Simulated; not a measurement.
# From PBE to G0W0: SnS2 (2H monolayer), part 2 of 2

Wanted: the gap of SnS2 (2H monolayer) with a many-body correction, and the time that it takes.

PBE, then G0W0 on it, plane waves, PAW. Known limits of the many-body steps: finite bands, screening cutoff and k mesh; no spin-orbit coupling in G0W0; screening cutoff under 40 eV in some runs; crude mesh.

So far. Step 3 (Bands along the symmetry lines): Over mesh and path the gap is 0.779 eV, from k = Γ to k = (0.500, 0.000, 0.000). The least direct gap found is 1.065 eV, at k = (0.500, 0.000, 0.000).

In doubt: masses and optical values from hybrid runs of this build are listed as unsure (in some of the runs), which bears on the screening that GW takes from such a start.

## 4. One-shot GW

G0W0 replaces the xc potential by a self-energy built once from the orbitals of the start. Levels are corrected in the window of bands that the input names, at points of the mesh.

This step: G0W0 on PBE, plane waves, PAW; PAW set soft_1.

The input, input.yaml:

```yaml
crystal:
  lattice:
    - [3.614401902, 0.0, 0.0]
    - [-1.807200951, 3.1301638666, 0.0]
    - [0.0, 0.0, 29.7]
  atoms:
    - { symbol: Sn, position: [0.3333333333, 0.6666666667, 0.5] }
    - { symbol: S, position: [0.6666666667, 0.3333333333, 0.5544052191] }
    - { symbol: S, position: [0.6666666667, 0.3333333333, 0.4455947809] }
  periodic: [true, true, false]
kpoints:
  mp_grid: { grid: [6, 6, 1] }
hamiltonian:
  xc: pbe
  pseudopotentials: { kind: paw, paw: { folder: soft_1 } }
scf:
  occupations: { method: fixed }
  convergence: { dr2_threshold: 1.0e-10 }
gw:
  n_empty_bands: 651
  ecut_chi: 90.0
  qp_bands: [v2, c2]
  qp_kpoints: band_edges
  screening: { model: contour_deformation }
```

The run is started by

```sh
> dft run input.yaml --threads 4 --pin off --max-ram 17510MiB --backend cpu --events-out ev --progress --plain --runs-dir out
```

Numbers of over 12 decimals in the logs are rounded to 6 here.

The log of the run:

```text
[...]
Crystal: 3 atoms, lattice volume = 336.016 Å³
Basis set: ecut = 420 eV, 6435 PW (Γ)
Bands: 17, of which v1, the nominal top of the filled ones, is band 13 counted from 1 (12 counted from 0)
Symmetry: 12 space group operations
[...]
k-points: 7 of 36 (time reversal used)
[...]
SCF iter   1: F=—  HF=-7829.340370 eV  |F-HF|=—  |Δ(HF+E_count)|=         —  Δρ=1.87e-2  dr2=2.26e0  ethr=3.10e-3  ⟨swp⟩=8.6  Hψ=761  notcnv=0  defer=14
[...]
SCF iter  11: F=-7828.689361 eV  HF=-7828.689361 eV  |F-HF|=3.91e-11  |Δ(HF+E_count)|=  3.35e-10  Δρ=5.96e-8  dr2=8.90e-12  ethr=1.00e-12  ⟨swp⟩=14.4  Hψ=926  notcnv=0
SCF 1 converged in 11 iterations: F = -7828.689361 eV  dr2 = 8.90e-12
[...]
G₀W₀ screening: q 1/7
[... further progress lines ...]
SCF converged after 11 iterations
Free energy (F): -7828.689361 eV
[...]
Internal energy: -7828.689361 eV  (E = F + TS)
E sigma→0 (E₀):  -7828.689361 eV
Fermi energy:    -6.419656 eV
[...]
--- Band table (eV; the first three rows and the last of 7) ---
  k-point 0: bands = [... 9 lower, -7.1875, -7.1875, -6.4197, -6.4197, -5.3251, -1.8453, -1.3829, -1.3829]
  k-point 1: bands = [... 9 lower, -7.9865, -7.6375, -7.3003, -6.5917, -4.5086, -2.3374, -0.9192, -0.8851]
  k-point 2: bands = [... 9 lower, -9.5597, -8.3465, -6.9973, -6.8995, -5.0881, -3.1911, -1.1195, -0.6484]
  k-point 6: bands = [... 9 lower, -9.9404, -9.5536, -8.5719, -6.5712, -4.8016, -3.4635, 0.2686, 0.5328]
--- G₀W₀: contour deformation, 7 samples at zero and on the imaginary axis and 3 off it, 36 q-points, 651 empty bands' worth ---
  eigenvalues of the whole cell's RPA ε∞ on this k-mesh (on a slab, of 1 + 4πα/V) = 1.1662, 2.8397, 2.8397; static W/v taken at q = 0 is 0.548554
  gw.qp_kpoints: band_edges: 7 of 7 stored k-points solved, in 1 pass; an edge of the gap read off the rows below is read off those points alone
    ik  band        ε_KS         Σx   Σc(E_QP)       V_xc       Z   E_QP_lin       E_QP  E_QP is
     0    12     -6.4197   -17.9932     1.6281   -15.7826  0.7086    -7.0133    -7.0022  root
     0    13     -6.4197   -17.9932     1.6281   -15.7826  0.7086    -7.0133    -7.0022  root
     0    14     -5.3251   -11.1475    -2.8495   -14.5541  0.7446    -4.7607    -4.7681  root
     0    15     -1.8453    -7.8015    -3.8891   -12.2119  0.7720    -1.3139    -1.3240  root
     1    12     -7.3003   -17.1347     2.1569   -14.2811  0.6988    -8.0188    -7.9969  root
     1    13     -6.5917   -17.9451     1.6862   -15.6660  0.7074    -7.1962    -7.1846  root
     1    14     -4.5086   -11.7652    -3.0989   -15.5069  0.7322    -3.8530    -3.8659  root
     1    15     -2.3374    -7.8843    -4.0716   -12.5010  0.7476    -1.7865    -1.7923  root
     2    12     -6.9973   -17.5701     2.2329   -14.6163  0.7005    -7.7406    -7.7183  root
     2    13     -6.8995   -17.8923     1.7955   -15.4893  0.7045    -7.5206    -7.5070  root
     2    14     -5.0881   -11.0597    -3.0693   -14.7564  0.7382    -4.4498    -4.4608  root
     2    15     -3.1911    -7.9373    -3.7668   -12.2079  0.7453    -2.6804    -2.6874  root
     3    12     -7.0388   -17.8764     1.8436   -15.4208  0.7028    -7.6654    -7.6507  root
     3    13     -6.7053   -17.9388     2.1418   -15.0917  0.7033    -7.4301    -7.4106  root
     3    14     -5.6403   -10.8557    -2.8642   -14.3207  0.7382    -5.0302    -5.0395  root
     3    15     -3.6092    -7.7256    -3.6276   -11.8214  0.7543    -3.1356    -3.1411  root
     4    12     -7.2390   -17.3802     2.0736   -14.6346  0.6996    -7.9307    -7.9110  root
     4    13     -7.0161   -17.6314     2.0521   -14.9038  0.7019    -7.7104    -7.6917  root
     4    14     -4.3780   -11.9706    -3.2253   -15.8945  0.7226    -3.6629    -3.6795  root
     4    15     -2.4324    -8.5660    -4.0164   -13.1470  0.7430    -1.8529    -1.8678  root
     5    12     -7.7569   -17.3052     2.0834   -14.5870  0.6906    -8.4122    -8.3916  root
     5    13     -6.7090   -17.8975     2.1407   -15.0498  0.7034    -7.4356    -7.4160  root
     5    14     -4.9606   -11.1285    -3.0755   -14.8608  0.7308    -4.2911    -4.3039  root
     5    15     -3.0745    -8.5915    -3.7937   -12.9392  0.7332    -2.5112    -2.5205  root
     6    12     -8.5719   -16.9960     2.4582   -13.9004  0.6588    -9.2125    -9.2093  root
     6    13     -6.5712   -18.0599     2.1008   -15.2609  0.7044    -7.2890    -7.2694  root
     6    14     -4.8016   -11.1858    -3.1993   -15.0678  0.7284    -4.1041    -4.1188  root
     6    15     -3.4635    -8.0401    -3.6891   -12.2740  0.7359    -2.9079    -2.9188  root
```

Run time: 10 min. Hardware: 4 threads of Arm Neoverse V1, shared host; peak memory 7.5 GiB.

This step gave:

| Item | Value |
| --- | --- |
| bands summed | 664 |
| plane waves in the screening matrix | 639 |
| q-points in the mesh | 36 |
| G0W0 gap over the corrected points | 1.963 eV |
| k of the valence top | 0, 0, 0 |
| k of the conduction bottom | 0, -0.5, 0 |
| starting gap on the mesh | 0.7794 eV |
| Z at the valence top | 0.7086 |
| Z at the conduction bottom | 0.7382 |
| least direct G0W0 gap over the corrected points | 2.234 eV |

Over all 7 irreducible mesh points the G0W0 gap is 1.963 eV, from k = Γ to k = (0.000, -0.500, 0.000). The PBE gap of this run on the mesh is 0.779 eV. The two states that bound the G0W0 gap lie that far apart at the start, so the correction of the gap is 1.963 − 0.779 = +1.184 eV.

Labels follow the order of the start: v1 is the top filled band, c1 the lowest empty one; levels that stay degenerate share a row, the window can cut a multiplet, doubted levels are not marked in this list, bands outside the window were not corrected, and the list may be a part of the corrected levels. The levels before and after the correction (eV, zero at the valence-band top of each column):

|  | conduction bottom | valence top |
| --- | --- | --- |
| Kohn-Sham | 0.78 | 0.00 |
| G0W0 | 1.96 | 0.00 |

|  | level | occupation | energy (eV) |
| --- | --- | --- | --- |
| Kohn-Sham | Γ v2-v1 | 2 | 0.000 |
| Kohn-Sham | Γ c1 | 0 | 1.095 |
| Kohn-Sham | Γ c2 | 0 | 4.574 |
| Kohn-Sham | (0 -0.5 0) v2 | 2 | -0.619 |
| Kohn-Sham | (0 -0.5 0) v1 | 2 | -0.286 |
| Kohn-Sham | (0 -0.5 0) c1 | 0 | 0.779 |
| Kohn-Sham | (0 -0.5 0) c2 | 0 | 2.810 |
| G0W0 | Γ v2-v1 | 2 | 0.000 |
| G0W0 | Γ c1 | 0 | 2.234 |
| G0W0 | Γ c2 | 0 | 5.678 |
| G0W0 | (0 -0.5 0) v2 | 2 | -0.649 |
| G0W0 | (0 -0.5 0) v1 | 2 | -0.408 |
| G0W0 | (0 -0.5 0) c1 | 0 | 1.963 |
| G0W0 | (0 -0.5 0) c2 | 0 | 3.861 |

The parts of the quasiparticle energy for the two states that bound the G0W0 gap, in eV on the run's own scale (QP = start + Σx + Σc − Vxc, with Σc at the quasiparticle energy):

| edge | k | band | start | Σx | Σc | Vxc | Z | QP |
| --- | --- | --- | --- | --- | --- | --- | --- | --- |
| valence top | Γ | 12 | −6.420 | −17.993 | 1.628 | −15.783 | 0.709 | −7.002 |
| conduction bottom | (0.000, -0.500, 0.000) | 14 | −5.640 | −10.856 | −2.864 | −14.321 | 0.738 | −5.040 |

## 5. Spin-orbit coupling in PBE

This run has two-component orbitals with spin-orbit coupling.

This step: DFT, PBE with spin-orbit coupling, plane waves, PAW; PAW set soft_1.

The input, input.yaml:

```yaml
crystal:
  lattice:
    - [3.614401902, 0.0, 0.0]
    - [-1.807200951, 3.1301638666, 0.0]
    - [0.0, 0.0, 29.7]
  atoms:
    - { symbol: Sn, position: [0.3333333333, 0.6666666667, 0.5] }
    - { symbol: S, position: [0.6666666667, 0.3333333333, 0.5544052191] }
    - { symbol: S, position: [0.6666666667, 0.3333333333, 0.4455947809] }
  periodic: [true, true, false]
kpoints:
  mp_grid: { grid: [9, 9, 1] }
  band_path:
    path:
      - [0, 0, 0]
      - [0.5, 0, 0]
      - [0.3333333333333, 0.3333333333333, 0]
      - [0, 0, 0]
    npoints: 10
hamiltonian:
  xc: pbe
  pseudopotentials: { kind: paw_fr, paw: { folder: soft_1 } }
scf:
  occupations: { method: fermi_dirac, width: 0.02 }
  n_extra_bands: 10
magnetization:
  noncollinear: true
  spin_orbit: true
output:
  eigenvalues: true
  forces: true
  stress: true
  write_density: true
  write_potential: true
  elf: true
  volumetric_format: npy
```

The log of the run:

```text
[...]
non-collinear run that drives no moment, with spin-orbit: no starting moment large enough to seed its density (crystal.atoms[].spin), no starting occupations that ask for one, no magnetisation constraint and no magnetic field, so the semilocal B_xc is pinned to zero
Crystal: 3 atoms, lattice volume = 336.016 Å³
Basis set: ecut = 420 eV, 6435 PW (Γ), exchange–correlation on 50×50×400 points (8 copies of the dense FFT grid, shifted against one another)
Bands: 36, of which v1, the nominal top of the filled ones, is band 26 counted from 1 (25 counted from 0)
Symmetry: 12 space group operations + 12 with time reversal
[...]
k-points: 12 of 81 (time reversal used)
Projection manifold: j_resolved (fully-relativistic pseudo-atomic orbitals)
[...]
SCF iter   1: F=—  HF=-7831.487037 eV  |F-HF|=—  |Δ(HF+E_count)|=         —  Δρ=1.87e-2  dr2=2.24e0  dr2_m=0.00e0 (ungated)  ethr=3.10e-3  |M|=0.00e0 ∫|m|=0.00e0 μB  |m|>n=0.0e0 m-floor=0.0e0 τ_xc=0.0e0  β_m=0.30  ⟨swp⟩=17.7  Hψ=3905  notcnv=0  defer=2
[...]
SCF iter   8: F=-7830.848093 eV  HF=-7830.848093 eV  |F-HF|=9.72e-9  |Δ(HF+E_count)|=   4.84e-8  Δρ=2.17e-6  dr2=1.92e-8  dr2_m=0.00e0 (ungated)  ethr=3.85e-10  |M|=0.00e0 ∫|m|=0.00e0 μB  |m|>n=0.0e0 m-floor=0.0e0 τ_xc=0.0e0  ⟨swp⟩=32.3  Hψ=5697  notcnv=0
SCF 1 converged in 8 iterations: F = -7830.848093 eV  dr2 = 1.92e-8
[...]
WARN: The output density's exchange-correlation potential varies sharply where the density is thin. Do not read a vacuum level from v_tot or v_xc, or from such a field of the output density. On a cell that repeats whose density bears no net charge and no dipole along the vacuum's axis use v_es (v_loc + v_h of the components); under efield.dipole_correction with no amplitude use v_es + v_field, which holds any externa [...]
SCF converged after 8 iterations
Magnetization: |M| = 0.0000 μB,  M = (+0.0000, +0.0000, +0.0000) μB
Absolute magnetization: 0.0000 μB (∫|m|)
  site 0: m = (+0.0000, +0.0000, +0.0000) μB, |m| = 0.0000 μB  (R = 1.09 Å)
  site 1: m = (+0.0000, +0.0000, +0.0000) μB, |m| = 0.0000 μB  (R = 1.09 Å)
  site 2: m = (+0.0000, +0.0000, +0.0000) μB, |m| = 0.0000 μB  (R = 1.09 Å)
Free energy (F): -7830.848093 eV
[...]
Internal energy: -7830.848093 eV  (E = F + TS)
E sigma→0 (E₀):  -7830.848093 eV
Fermi energy:    -5.995661 eV
[...]
--- Forces (eV/Å), atoms counted from 1 ---
  atom   1  Sn     0.00000000    -0.00000000     0.00000000
  atom   2  S      0.00000000     0.00000000    -0.00371120
  atom   3  S      0.00000000     0.00000000     0.00371120
  max |Σ_I F_I| component: 6.01e-17 eV/Å
--- 2D stress c σ (N/m, compression-positive) ---
       -0.010215       0.000000       0.000000
        0.000000      -0.010215       0.000000
        0.000000       0.000000       0.000000
  P = ½ c Tr σ = -0.0102 N/m
--- Band table (eV; the first three rows and the last of 12) ---
  k-point 0: bands = [... 22 lower, -6.4597, -6.4597, -6.3896, -6.3896, -5.3211, -5.3211, -1.9986 (-1.9986°), -1.9986 (-1.9986°), ... 6 higher]
  k-point 1: bands = [... 22 lower, -6.9868, -6.9868, -6.5046, -6.5046, -4.7311, -4.7311, -2.0352, -2.0352, ... 6 higher]
  k-point 2: bands = [... 22 lower, -7.2945, -7.2945, -6.7008, -6.7008, -4.5448, -4.5448, -2.6800, -2.6800, ... 6 higher]
  k-point 11: bands = [... 22 lower, -8.5912, -8.5577, -6.5774, -6.5720, -4.8218, -4.7792, -3.5354, -3.4047, ... 6 higher]
  ° read free of the cell's end (the report's vacuum.weakly_bound_levels)
```

Wall time 32 s (4 threads); peak memory 1.2 GiB; 2 min of CPU time.

Numbers from this step:

```yaml
filled_bands: 26
gap: 0.7519 eV
valence_top_at: Γ
conduction_bottom_at: M
least_direct_gap: 1.068 eV
cell_height: 29.70 Å
thickness_between_outer_atoms: 3.232 Å
ionisation_potential_top_face: 6.390 eV
electron_affinity_top_face: 5.638 eV
```

Over mesh and path the gap is 0.752 eV, from k = Γ to k = (0.500, 0.000, 0.000). The least direct gap found is 1.068 eV, at k = Γ. On the 9×9×1 mesh alone the same run gives 0.823 eV, so that mesh misses an edge of PBE+SOC: 0.823 − 0.752 = +0.071 eV. PBE+SOC against PBE: 0.752 − 0.779 = −0.027 eV. The runs also differ in mesh (6×6×1 and 9×9×1), so how much of this comes from spin-orbit coupling alone is not known. The program's warnings for this run: xc potential rough in thin density.

## 6. Side by side

Each gap is the least one over the points named; times are wall times on shared hosts, not benchmarks. A G0W0 time includes the run's own self-consistent start. Rows marked * are further runs, not shown as steps, whose inputs differ from the G0W0 step on the same start in the columns given; solver thresholds can differ too. Symmetry makes (0.500, 0.000, 0.000) and (0.000, -0.500, 0.000) one point.

| level | mesh | files, cutoff | bands summed, screening | points | gap (eV) | valence top | conduction bottom | least direct gap (eV) | time |
| --- | --- | --- | --- | --- | --- | --- | --- | --- | --- |
| PBE | 6×6×1 | soft_1 PAW, 420 eV | - | mesh and path | 0.779 | Γ | (0.500, 0.000, 0.000) | 1.065 | 3.8 s |
| PBE+SOC | 9×9×1 | soft_1 PAW, 420 eV | - | mesh and path | 0.752 | Γ | (0.500, 0.000, 0.000) | 1.068 | 32 s |
| G0W0@PBE* | 6×6×1 | soft_1 PAW, 420 eV | 120, 27 eV | all 7 irreducible mesh points | 1.941 | Γ | (0.000, -0.500, 0.000) | 2.188 | 25 s |
| G0W0@PBE* | 6×6×1 | soft_1 PAW, 420 eV | 315, 54 eV | all 7 irreducible mesh points | 1.931 | Γ | (0.000, -0.500, 0.000) | 2.199 | 2 min |
| G0W0@PBE | 6×6×1 | soft_1 PAW, 420 eV | 664, 90 eV | all 7 irreducible mesh points | 1.963 | Γ | (0.000, -0.500, 0.000) | 2.234 | 10 min |
| G0W0@PBE* | 9×9×1 | soft_1 PAW, 420 eV | 315, 54 eV | all 12 irreducible mesh points | 2.088 | Γ | (0.000, 0.444, 0.000) | 2.268 | 6.4 min |
| G0W0@PBE* | 3×3×1 | soft_1 PAW, 420 eV | 315, 54 eV | all 3 irreducible mesh points | 1.742 | Γ | Γ | 1.742 | 30 s |

## 7. What came out

* PBE gap over mesh and path: 0.779 eV, from k = Γ to k = (0.500, 0.000, 0.000)
* G0W0@PBE gap over all 7 irreducible mesh points: 1.963 eV, from k = Γ to k = (0.000, -0.500, 0.000)
* PBE+SOC gap over mesh and path: 0.752 eV
* GW settings: 6×6×1 mesh, 651 empty bands, screening to 90 eV, PAW set soft_1 files
* known limits: finite bands, screening cutoff and k mesh; no spin-orbit coupling in G0W0; screening cutoff under 40 eV in some runs; crude mesh

In words: Over all 7 irreducible mesh points the G0W0 gap is 1.963 eV, from k = Γ to k = (0.000, -0.500, 0.000). The PBE gap of this run on the mesh is 0.779 eV. The two states that bound the G0W0 gap lie that far apart at the start, so the correction of the gap is 1.963 − 0.779 = +1.184 eV. The valence state moves by −7.002 − (−6.420) = −0.582 eV and the conduction state by −5.040 − (−5.640) = +0.600 eV, on the run's own scale; with 120 bands the edge states move by −0.052 and +1.109 eV, so the split between the edges depends on the bands and cutoff. Both edges that PBE shows over mesh and path lie at k points where levels were corrected. Levels at other points were not corrected, so a lower G0W0 gap elsewhere in the zone is not ruled out. From 120 bands and 27 eV to 664 bands and 90 eV the gap moves by 1.963 − 1.941 = +0.022 eV (rung by rung 1.941, 1.931, 1.963 eV); bands and screening cutoff rise together, so their parts are not told apart. The gap turns back along the series (1.941, 1.931, 1.963 eV), so no line is drawn and the limit is not known. With the 9×9×1 mesh in place of the 6×6×1 mesh and all else as in the G0W0@PBE row with 315 bands, the gap differs by 2.088 − 1.931 = +0.157 eV, and that of the start by 0.853 − 0.779 = +0.074 eV; an edge lies at another k point, so this need not be the shift of one pair of states. With the 3×3×1 mesh in place of the 6×6×1 mesh and all else as in the G0W0@PBE row with 315 bands, the gap differs by 1.742 − 1.931 = −0.189 eV, and that of the start by 1.038 − 0.779 = +0.259 eV; an edge lies at another k point, so this need not be the shift of one pair of states. G0W0 on other starts in this series, not shown as steps and not all at these settings: 2.405 eV on HSE06 (6×6×1, soft_1 PAW, 315 bands, 54 eV). PBE+SOC against PBE: 0.752 − 0.779 = −0.027 eV. The runs also differ in mesh (6×6×1 and 9×9×1), so how much of this comes from spin-orbit coupling alone is not known. What spin-orbit coupling does to the G0W0 levels was not computed, so no sum with the G0W0 gap is formed. The G0W0 runs are scalar-relativistic. G0W0 is shown with one set of atomic data (soft_1 PAW), so the error from the files is not known here. A screening cutoff under 40 eV is crude: G0W0@PBE with 120 bands at 27 eV. The 3×3×1 mesh is crude for this cell: the images of its supercell lie only 11 Å apart. Failed or unusable runs on PBE in this series, left out of the table: G0W0@PBE (6×6×1 mesh, soft_1 PAW files, 420 eV, 1196 empty bands) reached its time limit after 25 min.

[Paths, hosts, dates, memory and timing lines, banners, echoed tables and standing remarks are left out of the program output.]

[Logs are printed without paths, hosts, clocks, repeated set-up lines and the standing remarks that a program may print on its own settings, such as how far it seeks lower states.]

[Runs of the session that timed out or met a known fault of the program may be left out.]

[Cells called generated may have been cut or substituted from an entry of the Crystallography Open Database or the Materials Project.]

[Hosts, paths, dates, database ids (printed as entryN), source tags and the programs' standing remarks are cut or masked in the printed files.]
